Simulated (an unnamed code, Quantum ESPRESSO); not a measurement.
# 1T-SiS2, layer by layer, part 6 of 8

What does each added layer of 1T-SiS2 bring in screening, and what does it do to the gap?

Quantum ESPRESSO 7.5; plane-wave DFT, RPBE, GBRV ultrasoft pseudopotentials made under PBE; geometry by the unnamed code with PAW datasets.

So far. Step 13 (Electrostatic potential, 2 layers): The slope in the vacuum is 0.100 eV/Å for an applied 0.10 V/Å, as it should be. Step 14 (Band structure, 2 layers: no field): Along this path the valence top lies between Γ and M and the conduction bottom at M.

### Step 16. Relaxation with the unnamed code, 3 layers

Level of this step: plane-wave DFT, PBE-D3(BJ), unnamed-code PAW (unnamed code).

System of this step: 1T-SiS2, 3 layers, AA stacking. The cell holds 9 atoms: 6 S and 3 Si. Its edges and angles: a = 3.300 Å, b = 3.300 Å, c = 28.967 Å, α = 90.0°, β = 90.0°, γ = 120.0°. It derives from SiS2. Vacuum lies along c.

File input.yaml:

```yaml
crystal:
  lattice:
    - [3.3, 0.0, 0.0]
    - [-1.65, 2.8578838325, 0.0]
    - [0.0, 0.0, 28.966563146]
  atoms:
    - { symbol: S, position: [0.6666666667, 0.3333333333, 0.2934417852] }
    - { symbol: Si, position: [0.0, 0.0, 0.3243197042] }
    - { symbol: S, position: [0.3333333333, 0.6666666667, 0.3551976232] }
    - { symbol: S, position: [0.6666666667, 0.3333333333, 0.469122081] }
    - { symbol: Si, position: [0.0, 0.0, 0.5] }
    - { symbol: S, position: [0.3333333333, 0.6666666667, 0.530877919] }
    - { symbol: S, position: [0.6666666667, 0.3333333333, 0.6448023768] }
    - { symbol: Si, position: [0.0, 0.0, 0.6756802958] }
    - { symbol: S, position: [0.3333333333, 0.6666666667, 0.7065582148] }
kpoints:
  mp_grid: { grid: [12, 12, 1] }
hamiltonian:
  xc: pbe
  dispersion: d3bj
scf:
  occupations: { method: fermi_dirac, width: 0.05 }
  convergence: { dr2_threshold: 1.0e-08 }
efield:
  axis: 3
  dipole_correction: true
  ramp_position: 0.97
  ramp_width: 0.04
relax:
  f_tol: 0.01
  cell: { fix: [c, alpha, beta] }
output:
  write_potential: true
  write_density: true
  volumetric_format: npy
```

Launch:

```
$ dft run input.yaml --threads 4 --pin off --max-ram 8192MiB --backend cpu --events-out ev --progress --plain --runs-dir out
```

Numbers of over 12 decimals in the logs are rounded to 6 here.

Log:

```text
[...]
Crystal: 9 atoms, lattice volume = 273.184 Å³
Basis set: ecut = 420 eV, 5425 PW (Γ), exchange–correlation on 48×48×400 points (8 copies of the dense FFT grid, shifted against one another)
Bands: 33, of which v1, the nominal top of the filled ones, is band 24 counted from 1 (23 counted from 0)
Symmetry: 6 space group operations
k-points: 19 of 144 (time reversal used)
[...]
SCF iter   1: F=—  HF=-7319.036133 eV  |F-HF|=—  |Δ(HF+E_count)|=         —  Δρ=3.34e-3  dr2=1.83e-2  ethr=1.77e-3  p=0.000 e·Å  D=2.88e-4 V/Å  ΔV_dip=-0.01 eV  dr2_dipole=1.17e-6  V_vac-E_F(+/−)=4.82/4.83 eV  ⟨swp⟩=10.9  Hψ=4577  notcnv=0  defer=11
[...]
SCF iter   8: F=-7319.025250 eV  HF=-7319.025250 eV  |F-HF|=9.44e-9  |Δ(HF+E_count)|=   2.36e-8  Δρ=8.28e-7  dr2=8.09e-9  ethr=2.08e-11  p=-0.000 e·Å  D=-8.82e-6 V/Å  ΔV_dip=0.00 eV  dr2_dipole=3.38e-9  V_vac-E_F(+/−)=4.77/4.77 eV  ⟨swp⟩=11.1  Hψ=4857  notcnv=0
SCF 1 converged in 8 iterations: F = -7319.025250 eV  dr2 = 8.09e-9
[...]
relax step   1: F+E_penalty+E_count = -7319.02525030 eV  Δ(F+E_penalty+E_count) = +0.000e0 eV  max|allowed force component| = 6.351e0 eV/Å  Δτ_max = 0.0000 Å  P = +21.410 GPa  Ω = 273.184 Å³  fix = [c, alpha, beta]  reactions: c +19.540 GPa  (8 SCF iters, accepted)
Crystal: 9 atoms, lattice volume = 280.633 Å³
Basis set: ecut = 420 eV, 5569 PW (Γ), exchange–correlation on 48×48×400 points (8 copies of the dense FFT grid, shifted against one another)
[...]
SCF iter   9: F=-7325.098978 eV  HF=-7325.098978 eV  |F-HF|=2.53e-9  |Δ(HF+E_count)|=   3.54e-9  Δρ=6.81e-7  dr2=3.63e-9  ethr=2.08e-11  p=0.000 e·Å  D=2.06e-8 V/Å  ΔV_dip=-0.00 eV  dr2_dipole=7.35e-12  V_vac-E_F(+/−)=5.47/5.47 eV  ⟨swp⟩=10.5  Hψ=4699  notcnv=0
SCF 2 converged in 9 iterations: F = -7325.098978 eV  dr2 = 3.63e-9
[...]
relax step   2: F+E_penalty+E_count = -7325.09897776 eV  Δ(F+E_penalty+E_count) = -6.074e0 eV  max|allowed force component| = 3.332e0 eV/Å  Δτ_max = 0.1948 Å  P = +7.728 GPa  Ω = 280.633 Å³  energy of the carried Pulay correction = -4.795e-4 eV  fix = [c, alpha, beta]  reactions: c +12.706 GPa  (9 SCF iters, accepted)
Crystal: 9 atoms, lattice volume = 272.144 Å³
[...]
SCF iter   9: F=-7327.150136 eV  HF=-7327.150136 eV  |F-HF|=5.78e-9  |Δ(HF+E_count)|=   3.02e-9  Δρ=8.21e-7  dr2=5.17e-9  ethr=2.08e-11  p=-0.000 e·Å  D=-6.15e-6 V/Å  ΔV_dip=0.00 eV  dr2_dipole=2.73e-9  V_vac-E_F(+/−)=5.50/5.50 eV  ⟨swp⟩=10.2  Hψ=4473  notcnv=0
SCF 3 converged in 9 iterations: F = -7327.150136 eV  dr2 = 5.17e-9
[...]
relax step   3: F+E_penalty+E_count = -7327.15013606 eV  Δ(F+E_penalty+E_count) = -2.051e0 eV  max|allowed force component| = 7.949e-1 eV/Å  Δτ_max = 0.1944 Å  P = +2.178 GPa  Ω = 272.144 Å³  energy of the carried Pulay correction = +6.803e-5 eV  fix = [c, alpha, beta]  reactions: c +5.183 GPa  (9 SCF iters, accepted)
[...]
relax step   4: F+E_penalty+E_count = -7327.33236584 eV  Δ(F+E_penalty+E_count) = -1.822e-1 eV  max|allowed force component| = 1.686e-1 eV/Å  Δτ_max = 0.1946 Å  P = +0.819 GPa  Ω = 269.478 Å³  energy of the carried Pulay correction = +2.435e-4 eV  fix = [c, alpha, beta]  reactions: c +2.036 GPa  (10 SCF iters, accepted)
[...]
relax step   5: F+E_penalty+E_count = -7327.43144148 eV  Δ(F+E_penalty+E_count) = -9.908e-2 eV  max|allowed force component| = 9.025e-2 eV/Å  Δτ_max = 0.1927 Å  P = +0.287 GPa  Ω = 270.307 Å³  energy of the carried Pulay correction = +1.887e-4 eV  fix = [c, alpha, beta]  reactions: c +1.327 GPa  (9 SCF iters, accepted)
[...]
relax step   6: F+E_penalty+E_count = -7327.47708545 eV  Δ(F+E_penalty+E_count) = -4.564e-2 eV  max|allowed force component| = 6.494e-2 eV/Å  Δτ_max = 0.2000 Å  P = +0.098 GPa  Ω = 268.186 Å³  energy of the carried Pulay correction = +3.292e-4 eV  fix = [c, alpha, beta]  reactions: c +0.232 GPa  (9 SCF iters, accepted)
[...]
relax step   7: F+E_penalty+E_count = -7327.48414207 eV  Δ(F+E_penalty+E_count) = -7.057e-3 eV  max|allowed force component| = 2.064e-2 eV/Å  Δτ_max = 0.0836 Å  P = +0.054 GPa  Ω = 268.268 Å³  energy of the carried Pulay correction = +3.237e-4 eV  fix = [c, alpha, beta]  reactions: c +0.156 GPa  (9 SCF iters, accepted)
[...]
relax step   8: F+E_penalty+E_count = -7327.48533188 eV  Δ(F+E_penalty+E_count) = -1.190e-3 eV  max|allowed force component| = 4.342e-3 eV/Å  Δτ_max = 0.0445 Å  P = +0.008 GPa  Ω = 268.159 Å³  energy of the carried Pulay correction = +3.310e-4 eV  fix = [c, alpha, beta]  reactions: c +0.017 GPa  (9 SCF iters, accepted)
[...]
relax step   9: F+E_penalty+E_count = -7327.48540118 eV  Δ(F+E_penalty+E_count) = -6.930e-5 eV  max|allowed force component| = 1.261e-3 eV/Å  Δτ_max = 0.0128 Å  P = -0.001 GPa  Ω = 268.153 Å³  energy of the carried Pulay correction = +3.314e-4 eV  fix = [c, alpha, beta]  reactions: c -0.005 GPa  (6 SCF iters, accepted)
[...]
SCF iter   3: F=-7327.485199 eV  HF=-7327.485199 eV  |F-HF|=4.14e-9  |Δ(HF+E_count)|=   2.11e-8  Δρ=1.33e-6  dr2=1.49e-9  ethr=1.05e-11  p=0.000 e·Å  D=9.79e-7 V/Å  ΔV_dip=-0.00 eV  dr2_dipole=3.76e-11  V_vac-E_F(+/−)=5.68/5.68 eV  ⟨swp⟩=6.8  Hψ=4135  notcnv=0
SCF 10 converged in 3 iterations: F = -7327.485199 eV  dr2 = 1.49e-9
relax step  10: F+E_penalty+E_count = -7327.48519890 eV  Δ(F+E_penalty+E_count) = +2.023e-4 eV  max|allowed force component| = 1.296e-3 eV/Å  Δτ_max = 0.0000 Å  P = -0.005 GPa  Ω = 268.153 Å³  fix = [c, alpha, beta]  reactions: c -0.009 GPa  stress off target by 3.66e-3 GPa on what of the cell is left free  SCF on the basis re-selected at this cell (its energy is not comparable with the rows above)  (3 SCF iters)
[...]
SCF converged after 3 iterations
Free energy (F): -7327.485199 eV
[...]
Internal energy: -7327.485199 eV  (E = F + TS)
E sigma→0 (E₀):  -7327.485199 eV
Entropy (-TS):   -0.000000 eV (-0.000 meV/atom)
Fermi energy:    1.964131 eV
Dipole field:    D = -0.000006 V/Å  (p = -0.000009 e·Å, saw-weighted, corrected)
Work function:   Φ+ = 5.6793 eV   Φ− = 5.6792 eV
[...]
--- Forces (eV/Å), atoms counted from 1 ---
  atom   1  S      0.00000000    -0.00000000    -0.00083860
  atom   2  Si    -0.00000000     0.00000000     0.00126145
  atom   3  S      0.00000000     0.00000000    -0.00073372
  atom   4  S      0.00000000    -0.00000000     0.00018207
  atom   5  Si     0.00000000     0.00000000    -0.00001141
  atom   6  S      0.00000000     0.00000000    -0.00035929
  atom   7  S      0.00000000    -0.00000000     0.00097490
  atom   8  Si     0.00000000    -0.00000000    -0.00129519
  atom   9  S      0.00000000     0.00000000     0.00082436
  max |Σ_I F_I| component: 4.56e-6 eV/Å
--- Stress (GPa, compression-positive) ---
       -0.003657       0.000000       0.000000
        0.000000      -0.003657       0.000000
        0.000000       0.000000      -0.008675
  P = ⅓ Tr σ = -0.0053 GPa (-0.053 kbar)
--- Band table (eV; the first three rows and the last of 19) ---
  k-point 0: bands = [... 20 lower, 0.8849, 0.8849, 0.8868, 0.8868, 5.1795, 5.3753, 5.5678, 5.8518, ... 5 higher]
  k-point 1: bands = [... 20 lower, 0.9022, 1.1552, 1.1908, 1.2073, 5.5057, 5.5310, 5.5702, 6.2316, ... 5 higher]
  k-point 2: bands = [... 20 lower, 0.8882, 1.1738, 1.2266, 1.2606, 4.8433, 4.9532, 5.0460, 6.7864, ... 5 higher]
  k-point 18: bands = [... 20 lower, 0.0934, 0.0934, 0.3961, 0.3961, 3.9377, 4.3306, 4.7513, 7.1936, ... 5 higher]
--- Relaxed structure (9 steps of the walk, 9 accepted, 1 SCFs on fresh bases) ---
[...]
cell:  # Å, volume = 268.1531 Å³
    - [3.269472, 0, 0]
    - [-1.634736, 2.831446, 0]
    - [0, 0, 28.966563146]
  atoms:
    - { symbol: S, position: [0.666667, 0.333333, 0.255334] }
    - { symbol: Si, position: [-1.945001171841549e-17, -8.713964598144704e-18, 0.301088] }
    - { symbol: S, position: [0.333333, 0.666667, 0.346770] }
    - { symbol: S, position: [0.666667, 0.333333, 0.454335] }
    - { symbol: Si, position: [0, 0, 0.500006] }
    - { symbol: S, position: [0.333333, 0.666667, 0.545677] }
    - { symbol: S, position: [0.666667, 0.333333, 0.653223] }
    - { symbol: Si, position: [1.9444988027225732e-17, 8.711713891676588e-18, 0.698906] }
    - { symbol: S, position: [0.333333, 0.666667, 0.744660] }
```

It took 40 s on 4 threads of Arm Neoverse V2, shared host; peak memory 0.59 GiB.

Step by step:

```
step  energy less that of the first step (eV)  largest force component (eV/Å)  pressure (GPa)  volume (Å³)
   1                                   0.0000                          6.3512           21.41       273.18
   2                                  -6.0737                          3.3322            7.73       280.63
   3                                  -8.1249                          0.7949            2.18       272.14
   4                                  -8.3071                          0.1686            0.82       269.48
   5                                  -8.4062                          0.0902            0.29       270.31
   6                                  -8.4518                          0.0649            0.10       268.19
   7                                  -8.4589                          0.0206            0.05       268.27
   8                                  -8.4601                          0.0043            0.01       268.16
   9                                  -8.4602                          0.0013            0.00       268.15
 10*                                  -8.4599                          0.0013           -0.01       268.15
```

Relaxation steps marked * repeat the geometry before them on a plane-wave basis chosen anew for their cell, so energy and pressure can jump there.

Forces are held to the 6 operations that the run works with; a distortion that breaks them can't arise in this run.

```
cell as run  before  after  change
      a (Å)   3.300  3.269  -0.9 %
      b (Å)   3.300  3.269  -0.9 %
```

The atoms that moved most (Å, along periodic axes as changes of fractional coordinates times the final cell, across vacuum about the mean position):

```
atom     dx     dy      dz  length
  S1  0.000  0.000  -1.104   1.104
  S9  0.000  0.000   1.104   1.104
 Si2  0.000  0.000  -0.673   0.673
 Si8  0.000  0.000   0.673   0.673
  S6  0.000  0.000   0.429   0.429
  S4  0.000  0.000  -0.428   0.428
  S3  0.000  0.000  -0.244   0.244
  S7  0.000  0.000   0.244   0.244
```

Read from the output:

| Property | Result |
| --- | --- |
| free energy | -7327.4852 eV |
| Fermi energy | 1.964 eV |
| gap by band count | 1.368 eV |
| dipole along the normal | -9.11e-6 e·Å |
| vacuum level at the upper face over a Fermi level inside the gap | 5.679 eV |
| vacuum level at the lower face over a Fermi level inside the gap | 5.679 eV |

### Step 17. SCF with pw.x, 3 layers: no field

Level of this step: plane-wave DFT, RPBE, GBRV ultrasoft pseudopotentials made under PBE (Quantum ESPRESSO 7.5). input_dft overrides the functional of the files.

File n3.f0.in:

```
&control
  prefix = 'n3.f0'
  outdir = './out'
  pseudo_dir = './pseudo'
  calculation = 'scf'
  tprnfor = .true.
  tefield = .true.
  dipfield = .true.
/
&system
  ibrav = 0
  nat = 9
  ntyp = 2
  ecutwfc = 40
  ecutrho = 200
  input_dft = 'rpbe'
  occupations = 'smearing'
  smearing = 'fd'
  degauss = 0.004
  edir = 3
  emaxpos = 0.97
  eopreg = 0.04
  eamp = 0.0
  nbnd = 28
/
&electrons
  conv_thr = 1e-09
  mixing_beta = 0.4
  electron_maxstep = 120
  mixing_mode = 'plain'
/
ATOMIC_SPECIES
  S   32.0600  s_pbe_v1.4.uspp.F.UPF
  Si  28.0850  si_pbe_v1.uspp.F.UPF
CELL_PARAMETERS angstrom
  3.26947207977133 -0.00000000000000 0.00000000000000
  -1.63473603988567 2.83144587804592 -0.00000000000000
  0.00000000000000 -0.00000000000000 28.96656314600000
ATOMIC_POSITIONS crystal
  S   0.666666666667 0.333333333333 0.255333659972
  Si  -0.000000000000 -0.000000000000 0.301088355796
  S   0.333333333333 0.666666666667 0.346770447002
  S   0.666666666667 0.333333333333 0.454335280470
  Si  0.000000000000 0.000000000000 0.500006028480
  S   0.333333333333 0.666666666667 0.545676820956
  S   0.666666666667 0.333333333333 0.653223404258
  Si  0.000000000000 0.000000000000 0.698905643842
  S   0.333333333333 0.666666666667 0.744660359223
K_POINTS automatic
  12 12 1 0 0 0
```

Launch:

```
$ OMP_NUM_THREADS=1 mpirun -n 4 pw.x -nk 4 -in n3.f0.in > n3.f0.out
```

Log:

```text
[banner, memory and clock lines left out]
Program PWSCF v.7.5 starts
[...]
number of electrons       =        48.00
     number of Kohn-Sham states=           28
     kinetic-energy cutoff     =      40.0000  Ry
     charge density cutoff     =     200.0000  Ry
[...]
number of k points=    74  Fermi-Dirac smearing, width (Ry)=  0.0040
[...]
Dense  grid:    86191 G-vectors     FFT dimensions: (  27,  27, 250)
[...]
negative rho (up, down):  4.404E-04 0.000E+00
[...]
Starting wfcs are   36 randomized atomic wfcs
[...]
negative rho (up, down):  4.178E-04 0.000E+00
[...]
estimated scf accuracy    <       0.22739561 Ry
[...]
negative rho (up, down):  4.263E-04 0.000E+00
[...]
estimated scf accuracy    <       0.04433944 Ry
[...]
negative rho (up, down):  4.358E-04 0.000E+00
[...]
estimated scf accuracy    <       0.00500110 Ry
[...]
negative rho (up, down):  4.432E-04 0.000E+00
[...]
estimated scf accuracy    <       0.00121180 Ry
[...]
negative rho (up, down):  4.444E-04 0.000E+00
[...]
estimated scf accuracy    <       0.00015611 Ry
[...]
negative rho (up, down):  4.451E-04 0.000E+00
[...]
estimated scf accuracy    <       0.00003416 Ry
[...]
negative rho (up, down):  4.456E-04 0.000E+00
[...]
estimated scf accuracy    <       0.00001614 Ry
[...]
negative rho (up, down):  4.459E-04 0.000E+00
[...]
estimated scf accuracy    <       0.00000379 Ry
[...]
negative rho (up, down):  4.460E-04 0.000E+00
[...]
estimated scf accuracy    <       0.00000104 Ry
[...]
negative rho (up, down):  4.461E-04 0.000E+00
[...]
estimated scf accuracy    <       0.00000010 Ry
[...]
negative rho (up, down):  4.461E-04 0.000E+00
[...]
estimated scf accuracy    <       0.00000003 Ry
[...]
negative rho (up, down):  4.461E-04 0.000E+00
[...]
estimated scf accuracy    <       0.00000003 Ry
[...]
negative rho (up, down):  4.462E-04 0.000E+00
[...]
Total length         52.5493 bohr
[...]
estimated scf accuracy    <          1.5E-09 Ry
[...]
negative rho (up, down):  4.462E-04 0.000E+00
[...]
Computed dipole along edir(3) :
        Dipole                0.0000 Ry au,          0.0000 Debye
        Dipole field          0.0000 Ry au,
        Potential amp.       -0.0000 Ry
        Total length         52.5493 bohr
[...]
the Fermi energy is     2.0506 ev
!    total energy              =    -173.90796265 Ry
     estimated scf accuracy    <          7.9E-10 Ry
     smearing contrib. (-TS)   =      -0.00000003 Ry
     internal energy E=F+TS    =    -173.90796262 Ry
[...]
one-electron contribution =   -1385.51747505 Ry
     hartree contribution      =     709.03222000 Ry
     xc contribution           =     -64.32529171 Ry
     ewald contribution        =     566.90258414 Ry
     electric field correction =       0.00000000 Ry
     convergence has been achieved in  14 iterations
     negative rho (up, down):  4.462E-04 0.000E+00
[...]
Total force =     0.010316     Total SCF correction =     0.000054
[...]
```

This step gave:

- free energy: -2366.1384 eV
- Fermi energy: 2.051 eV
- dipole along the normal: 0 e·Å
- valence top, on the run's zero: 1.308 eV
- conduction bottom, on the run's zero: 2.750 eV
- gap by band count: 1.442 eV

### Step 18. Electrostatic potential, 3 layers

File n3.f0.pot.in:

```
&inputpp
  prefix = 'n3.f0'
  outdir = './out'
  filplot = 'n3.f0.pot.dat'
  plot_num = 11
/
```

Launch:

```
$ OMP_NUM_THREADS=1 mpirun -n 4 pp.x -in n3.f0.pot.in > n3.f0.pot.out
```

This step gave:

* slope of the potential above: 3.00e-5 eV/Å
* upper vacuum line continued to the top atoms, over the valence top: 6.320 eV
* slope of the potential below: -3.09e-5 eV/Å
* lower vacuum line continued to the bottom atoms, over the valence top: 6.320 eV
* vacuum level at the upper face over the valence top of the mesh: 6.320 eV
* vacuum level at the lower face over the valence top of the mesh: 6.320 eV

### Step 19. Ground state, 3 layers: field 0.1 V/Å

n3.f1.in is the input of step 17 with these lines changed:

```diff
@@ -1,3 +1,3 @@
 &control
-  prefix = 'n3.f0'
+  prefix = 'n3.f1'
   outdir = './out'
@@ -22,3 +22,3 @@
   eopreg = 0.04
-  eamp = 0.0
+  eamp = 0.00194469
   nbnd = 28
@@ -30,2 +30,3 @@
   mixing_mode = 'plain'
+  startingpot = 'file'
 /
```

Launch:

```
$ cp -r out/n3.f0.save out/n3.f1.save
$ OMP_NUM_THREADS=1 mpirun -n 4 pw.x -nk 4 -in n3.f1.in > n3.f1.out
```

Log:

```text
[banner, memory and clock lines left out]
Program PWSCF v.7.5 starts
[...]
number of electrons       =        48.00
     number of Kohn-Sham states=           28
     kinetic-energy cutoff     =      40.0000  Ry
     charge density cutoff     =     200.0000  Ry
[...]
number of k points=    74  Fermi-Dirac smearing, width (Ry)=  0.0040
[...]
Dense  grid:    86191 G-vectors     FFT dimensions: (  27,  27, 250)
[...]
The initial density is read from file :
[...]
negative rho (up, down):  4.462E-04 0.000E+00
[...]
Starting wfcs are   36 randomized atomic wfcs
[...]
negative rho (up, down):  4.460E-04 0.000E+00
[...]
estimated scf accuracy    <       0.01456079 Ry
[...]
negative rho (up, down):  4.483E-04 0.000E+00
[...]
estimated scf accuracy    <       0.30648035 Ry
[...]
negative rho (up, down):  4.479E-04 0.000E+00
[...]
estimated scf accuracy    <       0.00205634 Ry
[...]
negative rho (up, down):  4.473E-04 0.000E+00
[...]
estimated scf accuracy    <       0.00100725 Ry
[...]
negative rho (up, down):  4.471E-04 0.000E+00
[...]
estimated scf accuracy    <       0.00072706 Ry
[...]
negative rho (up, down):  4.468E-04 0.000E+00
[...]
estimated scf accuracy    <       0.00031927 Ry
[...]
negative rho (up, down):  4.466E-04 0.000E+00
[...]
estimated scf accuracy    <       0.00021905 Ry
[...]
negative rho (up, down):  4.466E-04 0.000E+00
[...]
estimated scf accuracy    <       0.00007808 Ry
[...]
negative rho (up, down):  4.464E-04 0.000E+00
[...]
estimated scf accuracy    <       0.00003446 Ry
[...]
negative rho (up, down):  4.463E-04 0.000E+00
[...]
estimated scf accuracy    <       0.00001266 Ry
[...]
negative rho (up, down):  4.463E-04 0.000E+00
[...]
estimated scf accuracy    <       0.00000014 Ry
[...]
negative rho (up, down):  4.461E-04 0.000E+00
[...]
estimated scf accuracy    <       0.00000031 Ry
[...]
negative rho (up, down):  4.461E-04 0.000E+00
[...]
estimated scf accuracy    <       0.00000014 Ry
[...]
negative rho (up, down):  4.460E-04 0.000E+00
[...]
estimated scf accuracy    <       0.00000001 Ry
[...]
negative rho (up, down):  4.460E-04 0.000E+00
[...]
estimated scf accuracy    <          7.6E-09 Ry
[...]
negative rho (up, down):  4.460E-04 0.000E+00
[...]
Computed dipole along edir(3) :
        Dipole                0.1333 Ry au,          0.3389 Debye
        Dipole field          0.0009 Ry au,
        E field amplitude [Ha a.u.]:  1.9447E-03
        Potential amp.        0.1071 Ry
        Total length         52.5493 bohr
[...]
the Fermi energy is     2.0666 ev
!    total energy              =    -173.90822173 Ry
     estimated scf accuracy    <          5.0E-10 Ry
     smearing contrib. (-TS)   =      -0.00000009 Ry
     internal energy E=F+TS    =    -173.90822164 Ry
[...]
one-electron contribution =   -1385.51619515 Ry
     hartree contribution      =     709.03104270 Ry
     xc contribution           =     -64.32525822 Ry
     ewald contribution        =     566.90258414 Ry
     electric field correction =      -0.00039510 Ry
     convergence has been achieved in  16 iterations
     negative rho (up, down):  4.460E-04 0.000E+00
[...]
Total force =     0.010595     Total SCF correction =     0.000075
[...]
```

This step gave:

```
free energy                          : -2366.1419 eV
Fermi energy                         : 2.067 eV
dipole along the normal              : 0.07056 e·Å
valence top, on the run's zero       : 1.413 eV
conduction bottom, on the run's zero : 2.664 eV
gap by band count                    : 1.251 eV
```

(Part 6 of 8 ends here.)

[Logs are printed without paths, hosts, clocks, repeated set-up lines and the standing remarks that a program may print on its own settings, such as how far it seeks lower states.]

[Hosts, paths, dates, database ids (printed as entryN), source tags and the programs' standing remarks are cut or masked in the printed files.]

[Maps of the electrostatic potential energy from the unnamed code leave out the sawtooth potential of an applied field or a dipole correction, so their vacuum need not be flat; planar profiles and work functions include it.]
